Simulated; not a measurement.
## Rh(100) / 4 layers Ir(100) / Rh(100): conductance against the smearing width

A convergence study of Rh(100) / 4 layers Ir(100) / Rh(100) over the smearing width.

Program: an electronic-structure code. Level of theory: plane-wave DFT, PBE, PAW files; ballistic transport by layer matching (Landauer), zero bias. Results are calculated unless marked as measured.

**1. Set-up**

The cell holds 12 atoms: 8 Rh and 4 Ir. Cell: a = 2.689 Å, b = 2.689 Å, c = 23.038 Å, α = 90.0°, β = 90.0°, γ = 90.0°. It derives from Rh and Ir. Regions: lead, 8 atoms (8 Rh); films, 4 atoms (4 Ir). The structure is stacked along c, and the current runs across the ab planes.

**2. Rung 1**

This rung of a ladder sets the smearing width to 0.4 eV, coarser than advised. Energies from -0.27 to 0.27 eV in steps of 0.036 eV cover the slope of the Fermi function at 300 K, so the program can form a conductance.

input.yaml reads:

```yaml
crystal:
  lattice:
    - [2.6891977995, 0.0, 0.0]
    - [0.0, 2.6891977995, 0.0]
    - [0.0, 0.0, 23.0384854814]
  atoms:
    - { symbol: Rh, position: [0.0, 0.0, 0.0412689888] }
    - { symbol: Rh, position: [0.5, 0.5, 0.1238069665] }
    - { symbol: Rh, position: [0.0, 0.0, 0.2063449442] }
    - { symbol: Rh, position: [0.5, 0.5, 0.2888829218] }
    - { symbol: Ir, position: [0.0, 0.0, 0.372613933] }
    - { symbol: Ir, position: [0.5, 0.5, 0.4575379777] }
    - { symbol: Ir, position: [0.0, 0.0, 0.5424620223] }
    - { symbol: Ir, position: [0.5, 0.5, 0.627386067] }
    - { symbol: Rh, position: [0.0, 0.0, 0.7111170782] }
    - { symbol: Rh, position: [0.5, 0.5, 0.7936550558] }
    - { symbol: Rh, position: [0.0, 0.0, 0.8761930335] }
    - { symbol: Rh, position: [0.5, 0.5, 0.9587310112] }
kpoints:
  mp_grid: { grid: [12, 12, 2] }
hamiltonian:
  xc: pbe
scf:
  occupations: { method: fermi_dirac, width: 0.4 }
output:
  transmission:
    leads: [[0, 1]]
    kmesh: [18, 18]
    e_range: [-0.27, 0.27]
    de: 0.036
```

The run is started by

```bash
$ dft run input.yaml --threads 4 --pin off --max-ram 8192MiB --backend cpu --events-out ev --progress --plain --runs-dir out
```

Numbers of over 12 decimals in the logs are rounded to 6 here.

The program printed:

```text
band count auto-derived: 133 (N_el = 204.0; filled up to band 102; 123 by the electrons, moments and atoms)
Engine: dft, aarch64-unknown-linux-gnu
Pseudopotentials: kind: paw
Pseudopotential: Rh, paw, valence charge 17, recommended cutoff 420 eV (normal), Rh.paw
Pseudopotential: Ir, paw, valence charge 17, recommended cutoff 420 eV (normal), Ir.paw
Functional definition: PBE
  parameter kappa = 0.804
  parameter beta = 0.066725
  exchange = pbe_x(kappa = kappa, mu = beta*pi^2/3)
  correlation = pbe_c(beta = beta)
Crystal: 12 atoms, lattice volume = 166.609 Å³
Basis set: ecut = 420 eV, 3289 PW (Γ)
Bands: 133, of which v1, the nominal top of the filled ones, is band 102 counted from 1 (101 counted from 0)
Symmetry: 16 space group operations
Space group: P4/nmm (ITA 129), of the structure as read, at distance tolerance 5.5e-5 Å
k-points: 56 of 288
Non-local potential: Rh, projectors of the file, l = 0: 3, l = 1: 2, l = 2: 2, l = 3: 1
Non-local potential: Ir, projectors of the file, l = 0: 3, l = 1: 2, l = 2: 2, l = 3: 1
PAW form: soft (Blöchl's): semilocal exchange-correlation on the pseudo side does not see the compensation charge
PAW one-centre angular grid: Rh, 590 points (default); XC on 64 Gauss nodes
PAW one-centre angular grid: Ir, 590 points (default); XC on 64 Gauss nodes
Initial density: superposition of atomic densities (neutral atoms: chi_scale 0, normalization atom), corrected by the library's trained network
Initial wavefunctions: pseudopotential atomic-orbital guess
Functional: x = pbe(κ = 0.804, μ = 0.219515), c = pbe(β = 0.066725)
SCF iter   1: F=—  HF=-98968.122481 eV  |F-HF|=—  |Δ(HF+E_count)|=         —  Δρ=1.04e-2  dr2=4.88e-1  ethr=1.77e-3  ⟨swp⟩=5.8  Hψ=24589  notcnv=0  defer=9
preconditioner: auto → Kerker (q_TF=auto, 2.822 Å⁻¹)  [metal: Δε(μ)=0.005 eV  Ē_g=9.486 eV  σ=0.400 eV  W_gap=0.00  n_scr=64 (ndim 8)  ℏωp=29.9 eV  f_vac=0.000  D(μ)=14.53/eV (n_scr^D=188)]
SCF iter   2: F=—  HF=-98968.121521 eV  |F-HF|=—  |Δ(HF+E_count)|=   9.59e-4  Δρ=5.44e-3  dr2=2.37e-1  ethr=2.39e-4  ⟨swp⟩=1.0  Hψ=8568  notcnv=0  defer=9
SCF iter   3: F=—  HF=-98968.119736 eV  |F-HF|=—  |Δ(HF+E_count)|=   1.79e-3  Δρ=7.26e-4  dr2=9.25e-3  ethr=1.16e-4  ⟨swp⟩=1.0  Hψ=7339  notcnv=0  defer=9
SCF iter   4: F=—  HF=-98968.119596 eV  |F-HF|=—  |Δ(HF+E_count)|=   1.39e-4  Δρ=2.65e-4  dr2=1.96e-3  ethr=4.54e-6  ⟨swp⟩=1.0  Hψ=7339  notcnv=0  defer=9
SCF iter   5: F=—  HF=-98968.119576 eV  |F-HF|=—  |Δ(HF+E_count)|=   2.01e-5  Δρ=6.96e-5  dr2=4.72e-6  ethr=9.60e-7  ⟨swp⟩=1.0  Hψ=7339  notcnv=0  defer=9
SCF iter   6: F=—  HF=-98968.119587 eV  |F-HF|=—  |Δ(HF+E_count)|=   1.03e-5  Δρ=1.11e-5  dr2=3.74e-6  ethr=2.31e-9  ⟨swp⟩=2.0  Hψ=9568  notcnv=0  defer=9
SCF iter   7: F=-98968.119587 eV  HF=-98968.119587 eV  |F-HF|=1.83e-8  |Δ(HF+E_count)|=   4.40e-8  Δρ=3.37e-6  dr2=2.82e-8  ethr=4.90e-11  ⟨swp⟩=8.1  Hψ=22756  notcnv=0
SCF 1 converged in 7 iterations: F = -98968.119587 eV  dr2 = 2.82e-8
  greatest PAW one-centre occupation: 1.000 electrons in one spin orbital (limit 2), on the Ir atom at site 6 (counted from 0), in its partial waves of l = 0
transmission: 243 of 2420 steps passed
transmission: 484 of 2420 steps passed
[...]
transmission: 2420 of 2420 steps passed
SCF converged after 7 iterations
Free energy (F): -98968.119587 eV
Harris-Foulkes:  -98968.119587 eV  (|F-HF|=1.83e-8)
Internal energy: -98960.674604 eV  (E = F + TS)
E sigma→0 (E₀):  -98964.397095 eV
Entropy (-TS):   -7.444982 eV (-620.415 meV/atom)
Fermi energy:    23.528732 eV
--- Per-component energies (eV) ---
  E_band       = -997.165604
  E_kinetic    = 7086.948452
  E_local      = -16859.046604  (includes V_loc(G=0)·N_el)
  E_nonlocal   = 3131.779841
  E_hartree    = 6086.717633
  E_xc         = -2849.228732
  E_vxc        = -3431.925003  (∫ρ·V_xc dr)
  E_paw        = -65590.679824  (= ΣΔE_a)
  E_vpaw       = -3098.369563  (= ΣTr[D̂ρ^β])
  E_aug_tail   = 0.007000  (compensation charges beyond the density's cutoff)
  E_ewald      = -29967.172370
  E_smearing   = -7.444982  (= −TS)
  E_closure    = 0.000000  (closes the sum)
  Σ components = -98968.119587   (vs F -98968.119587, Δ=0.00e0)
--- Band table (eV; the first three rows and the last of 56) ---
  k-point 0: bands = [... 98 lower, 22.9492, 22.9806, 23.1299, 23.1299, 23.2190, 23.2190, 23.3282, 23.4030, ... 27 higher]
  k-point 1: bands = [... 98 lower, 22.7863, 22.8380, 23.1053, 23.2018, 23.5456, 23.5644, 23.5797, 23.6809, ... 27 higher]
  k-point 2: bands = [... 98 lower, 22.7984, 22.8292, 22.9437, 22.9550, 22.9908, 23.1087, 23.4346, 23.4885, ... 27 higher]
  k-point 55: bands = [... 98 lower, 24.5664, 24.5664, 24.5681, 24.5681, 24.5689, 24.5689, 25.3087, 25.3087, ... 27 higher]
--- Transmission ---
  basis      : 69 plane waves across, 44 finite elements along
  points     : 55, standing for a mesh of 18 x 18
  filling    : by the input's occupations and mesh, since the crystals that have channels conduct as metals do. If one of these is a semiconductor, that mesh has misplaced its level
  energies   : 16 from -0.270000 to 0.270000 eV about the Fermi level, 0.036000 eV apart; the leads are filled to 0.000000 eV, and channels, transmission and decay are at 0.018000 eV
  crystal 0  : Rh1, at the sites [0, 1], period 1.9015 Å, over 15.21 Å; its Hamiltonian steps by up to 1.0 meV
    offset         : up to 0.0000 Å between an atom of the period and one for which it stands
    filled         : 41.9 meV under the level at which it is neutral
    channels       : 2.123457e0 a spin
    conductance    : 2.2607e15 S/m² at 300 K; may be off by some 0.0 % by where its bands' edges are placed, 7.2 % from the k-mesh, 2.8 % from the distance to neutral
    slowest decay  : 0.0163 /Å at (0.3889, 0.3333)
  junction   : crystal 0 to crystal 0, 0.70 to 21.83 Å
    transmission   : 1.837165e0 a spin
    conductance    : 1.9457e15 S/m² at 300 K (1.9525e15 on every other point, 1.9401e15 on every other energy)
    error estimate : 0.3 % from the energy spacing and 0.0 % from band edges of the leads and from resonances (wavevectors taken as independent; lower de), 5.1 % from the k-mesh, 0.3 % from the steps of its leads' Hamiltonians or their offsets (lay more layers), 1.8 % from the distance to neutral
    resistance     : 7.1619e-5 Ω µm² beyond half of each lead's own
```

The job ended after 46 s (4 threads of Arm Neoverse V1, shared host; peak memory 1.2 GiB; 2.8 min of CPU time).

The run finished; it serves as a test, and its numbers are not taken as the result.

**3. Rung 2**

This rung of a ladder sets the smearing width to 0.2 eV, coarser than advised.

Changes to input.yaml since step 2:

```diff
@@ -23,3 +23,3 @@
 scf:
-  occupations: { method: fermi_dirac, width: 0.4 }
+  occupations: { method: fermi_dirac, width: 0.2 }
 output:
```

The program printed:

```text
[...]
Crystal: 12 atoms, lattice volume = 166.609 Å³
Basis set: ecut = 420 eV, 3289 PW (Γ)
Bands: 126, of which v1, the nominal top of the filled ones, is band 102 counted from 1 (101 counted from 0)
Symmetry: 16 space group operations
[...]
k-points: 56 of 288
[...]
SCF iter   1: F=—  HF=-98965.243372 eV  |F-HF|=—  |Δ(HF+E_count)|=         —  Δρ=4.92e-3  dr2=1.21e-1  ethr=1.77e-3  ⟨swp⟩=5.2  Hψ=22230  notcnv=0  defer=60
[...]
SCF iter   7: F=-98965.252453 eV  HF=-98965.252453 eV  |F-HF|=4.64e-8  |Δ(HF+E_count)|=   1.81e-8  Δρ=3.50e-6  dr2=5.39e-8  ethr=4.90e-11  ⟨swp⟩=7.5  Hψ=19887  notcnv=0
SCF 1 converged in 7 iterations: F = -98965.252453 eV  dr2 = 5.39e-8
[...]
transmission: 248 of 2475 steps passed
transmission: 495 of 2475 steps passed
[...]
transmission: 2475 of 2475 steps passed
SCF converged after 7 iterations
Free energy (F): -98965.252453 eV
[...]
Internal energy: -98963.309358 eV  (E = F + TS)
E sigma→0 (E₀):  -98964.280905 eV
Entropy (-TS):   -1.943095 eV (-161.925 meV/atom)
Fermi energy:    23.515654 eV
[...]
--- Band table (eV; the first three rows and the last of 56) ---
  k-point 0: bands = [... 98 lower, 22.9251, 22.9611, 23.1046, 23.1046, 23.1893, 23.1893, 23.3098, 23.3793, ... 20 higher]
  k-point 1: bands = [... 98 lower, 22.7680, 22.8121, 23.0842, 23.1814, 23.5346, 23.5391, 23.5627, 23.6742, ... 20 higher]
  k-point 2: bands = [... 98 lower, 22.7744, 22.8045, 22.9213, 22.9309, 22.9695, 23.0914, 23.4154, 23.4647, ... 20 higher]
  k-point 55: bands = [... 98 lower, 24.5418, 24.5418, 24.5440, 24.5440, 24.5485, 24.5485, 25.2656, 25.2656, ... 20 higher]
--- Transmission ---
  basis      : 69 plane waves across, 45 finite elements along
  points     : 55, standing for a mesh of 18 x 18
[...]
filled         : 35.7 meV under the level at which it is neutral
    channels       : 2.123457e0 a spin
[...]
slowest decay  : 0.0194 /Å at (0.3889, 0.3333)
  junction   : crystal 0 to crystal 0, 0.70 to 21.83 Å
    transmission   : 1.866752e0 a spin
[...]
resistance     : 6.7559e-5 Ω µm² beyond half of each lead's own
```

It took 43 s on 4 threads; peak memory 1.2 GiB; 2.6 min of CPU time.

The run finished; it serves as a test, and its numbers are not taken as the result.

**4. Rung 3**

This rung of a ladder sets the smearing width to 0.1 eV.

Changes to input.yaml since step 3:

```diff
@@ -23,3 +23,3 @@
 scf:
-  occupations: { method: fermi_dirac, width: 0.2 }
+  occupations: { method: fermi_dirac, width: 0.1 }
 output:
```

The program printed:

```text
[...]
Crystal: 12 atoms, lattice volume = 166.609 Å³
Basis set: ecut = 420 eV, 3289 PW (Γ)
Bands: 123, of which v1, the nominal top of the filled ones, is band 102 counted from 1 (101 counted from 0)
Symmetry: 16 space group operations
[...]
k-points: 56 of 288
[...]
SCF iter   1: F=—  HF=-98964.529283 eV  |F-HF|=—  |Δ(HF+E_count)|=         —  Δρ=3.94e-3  dr2=2.08e-1  ethr=1.77e-3  ⟨swp⟩=5.1  Hψ=21161  notcnv=0  defer=142
[...]
SCF iter   7: F=-98964.539775 eV  HF=-98964.539775 eV  |F-HF|=4.98e-8  |Δ(HF+E_count)|=   4.95e-9  Δρ=3.65e-6  dr2=5.81e-8  ethr=4.90e-11  ⟨swp⟩=6.9  Hψ=19377  notcnv=0
SCF 1 converged in 7 iterations: F = -98964.539775 eV  dr2 = 5.81e-8
[...]
transmission: 248 of 2475 steps passed
transmission: 495 of 2475 steps passed
[...]
transmission: 2475 of 2475 steps passed
SCF converged after 7 iterations
Free energy (F): -98964.539775 eV
[...]
Internal energy: -98964.092288 eV  (E = F + TS)
E sigma→0 (E₀):  -98964.316031 eV
Entropy (-TS):   -0.447487 eV (-37.291 meV/atom)
Fermi energy:    23.529534 eV
[...]
--- Band table (eV; the first three rows and the last of 56) ---
  k-point 0: bands = [... 98 lower, 22.9193, 22.9513, 23.0936, 23.0936, 23.1783, 23.1783, 23.3000, 23.3736, ... 17 higher]
  k-point 1: bands = [... 98 lower, 22.7579, 22.8072, 23.0747, 23.1745, 23.5316, 23.5318, 23.5545, 23.6700, ... 17 higher]
  k-point 2: bands = [... 98 lower, 22.7649, 22.7948, 22.9142, 22.9234, 22.9607, 23.0816, 23.4059, 23.4576, ... 17 higher]
  k-point 55: bands = [... 98 lower, 24.5250, 24.5250, 24.5275, 24.5275, 24.5385, 24.5385, 25.2635, 25.2635, ... 17 higher]
--- Transmission ---
  basis      : 69 plane waves across, 45 finite elements along
  points     : 55, standing for a mesh of 18 x 18
[...]
filled         : 7.1 meV under the level at which it is neutral
    channels       : 2.172840e0 a spin
[...]
slowest decay  : 0.0460 /Å at (0.5000, 0.2778)
  junction   : crystal 0 to crystal 0, 0.70 to 21.83 Å
    transmission   : 1.870836e0 a spin
[...]
resistance     : 7.2038e-5 Ω µm² beyond half of each lead's own
```

It took 44 s on 4 threads; peak memory 1.2 GiB.

This step gave:

- free energy: -98964.5398 eV
- energy at zero smearing: -98964.3160 eV
- Fermi energy: 23.53 eV
- cell area: 7.232 Å²
- step of the lead's potential: 2.3 meV
- ballistic conductance of the lead: 2.32e15 S/m²
- estimated errors of the lead's conductance: 0, 7.8, 0.6 % (band edges, k-mesh, distance from neutral)
- lead conductance per cell: 2.164 G₀
- conductance of the junction: 1.99e15 S/m²
- junction conductance per cell: 1.854 G₀
- estimated errors of the junction's conductance: 0, 0, 5.5, 0.6, 0.3 % (energy step, band edges, k-mesh, leads' steps, distance from neutral)
- area resistance that the stack adds (contact term taken off, spin by spin): 0.07204 fΩ m²

Per spin. Transmission, zone mean against energy, zero at the Fermi level:

```tsv
energy (eV)	transmission, zone mean
-0.270	1.83
-0.234	1.82
-0.198	1.83
-0.162	1.80
-0.126	1.80
-0.090	1.80
-0.054	1.84
-0.018	1.82
0.018	1.87
0.054	1.90
0.090	1.94
0.126	1.95
0.162	1.96
0.198	1.90
0.234	1.90
0.270	1.90
```

The lead's potential steps by 2.3 meV from period to period, small in itself. The program estimates the junction's conductance to 5.5 % from the k-mesh, 0.3 % from the leads' distance from neutral and 0.6 % from their steps.

(Continued in part 2 of 2.)

[Logs are printed without paths, hosts, clocks, repeated set-up lines and the standing remarks that a program may print on its own settings, such as how far it seeks lower states.]

[Hosts, paths, dates, database ids (printed as entryN), source tags and the programs' standing remarks are cut or masked in the printed files.]
